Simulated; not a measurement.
# Calculated records

### 2H-TaOS bilayer (2H stacking) in a perpendicular field

The cell holds 6 atoms: 2 S, 2 Ta and 2 O. Cell: a = 3.133 Å, b = 3.133 Å, c = 26.363 Å, α = 90.0°, β = 90.0°, γ = 120.0°. Regions: layer 1: 2H-TaOS, 3 atoms (1 S, 1 Ta and 1 O); layer 2: 2H-TaOS, 3 atoms (1 S, 1 Ta and 1 O). Vacuum lies along c.

```xyz
6
Lattice="3.1327 0.0000 0.0000 -1.5663 2.7130 0.0000 0.0000 0.0000 26.3630" Properties=species:S:1:pos:R:3
S     0.0000    1.8086    9.0000
Ta    0.0000    0.0000   10.6573
O     0.0000    1.8086   11.7188
S     0.0000    0.0000   14.6423
Ta    0.0000    1.8086   16.2979
O     0.0000    0.0000   17.3630
```

```yaml
method: plane-wave DFT, r2SCAN-D4, built-in PAW (and 1 further level or step)
program: unnamed code
settings_of_one_run: cutoff 500 eV, 18×18×1 k-mesh, smearing width 0.05 eV, collinear spin, 2 layers, stack 2H-TaOS bilayer (2H stacking), PAW set soft 2, starting moments 0.01 0.23 0.09 0.01 0.23 0.09 μB
cost: 9 runs, 14 min in all on 4 threads of Intel Xeon Platinum 8488C (Sapphire Rapids), shared host (the runs of this entry)
notes: The run is spin-polarised, with a total moment of 1.52 μB a cell (absolute 1.58). The program’s warnings: stability check not made and xc potential rough in thin density. There is no gap over 0.03 eV, with or without the field. For an open d or f shell that can be the fault of a semilocal functional without a Hubbard term. Spin-orbit coupling is left out, which matters for the bands of elements this heavy.
gap_without_field: none
work_function_upper_face: 5.73 eV
step_between_the_vacuum_levels: 0.0716 eV
equivalent_conductor_thickness_atoms_held: 9.86 Å
```

The induced dipole equals that of a perfect conductor 9.86 Å thick, while the outer atoms lie 8.36 Å apart. The two faces differ: the vacuum level above lies 0.07 eV higher than the one below.

[Logs are printed without paths, hosts, clocks, repeated set-up lines and the standing remarks that a program may print on its own settings, such as how far it seeks lower states.]

[Hosts, paths, dates, database ids (printed as entryN), source tags and the programs' standing remarks are cut or masked in the printed files.]

[Maps of the electrostatic potential energy from the program leave out the sawtooth potential of an applied field or a dipole correction, so their vacuum need not be flat; planar profiles and work functions include it.]
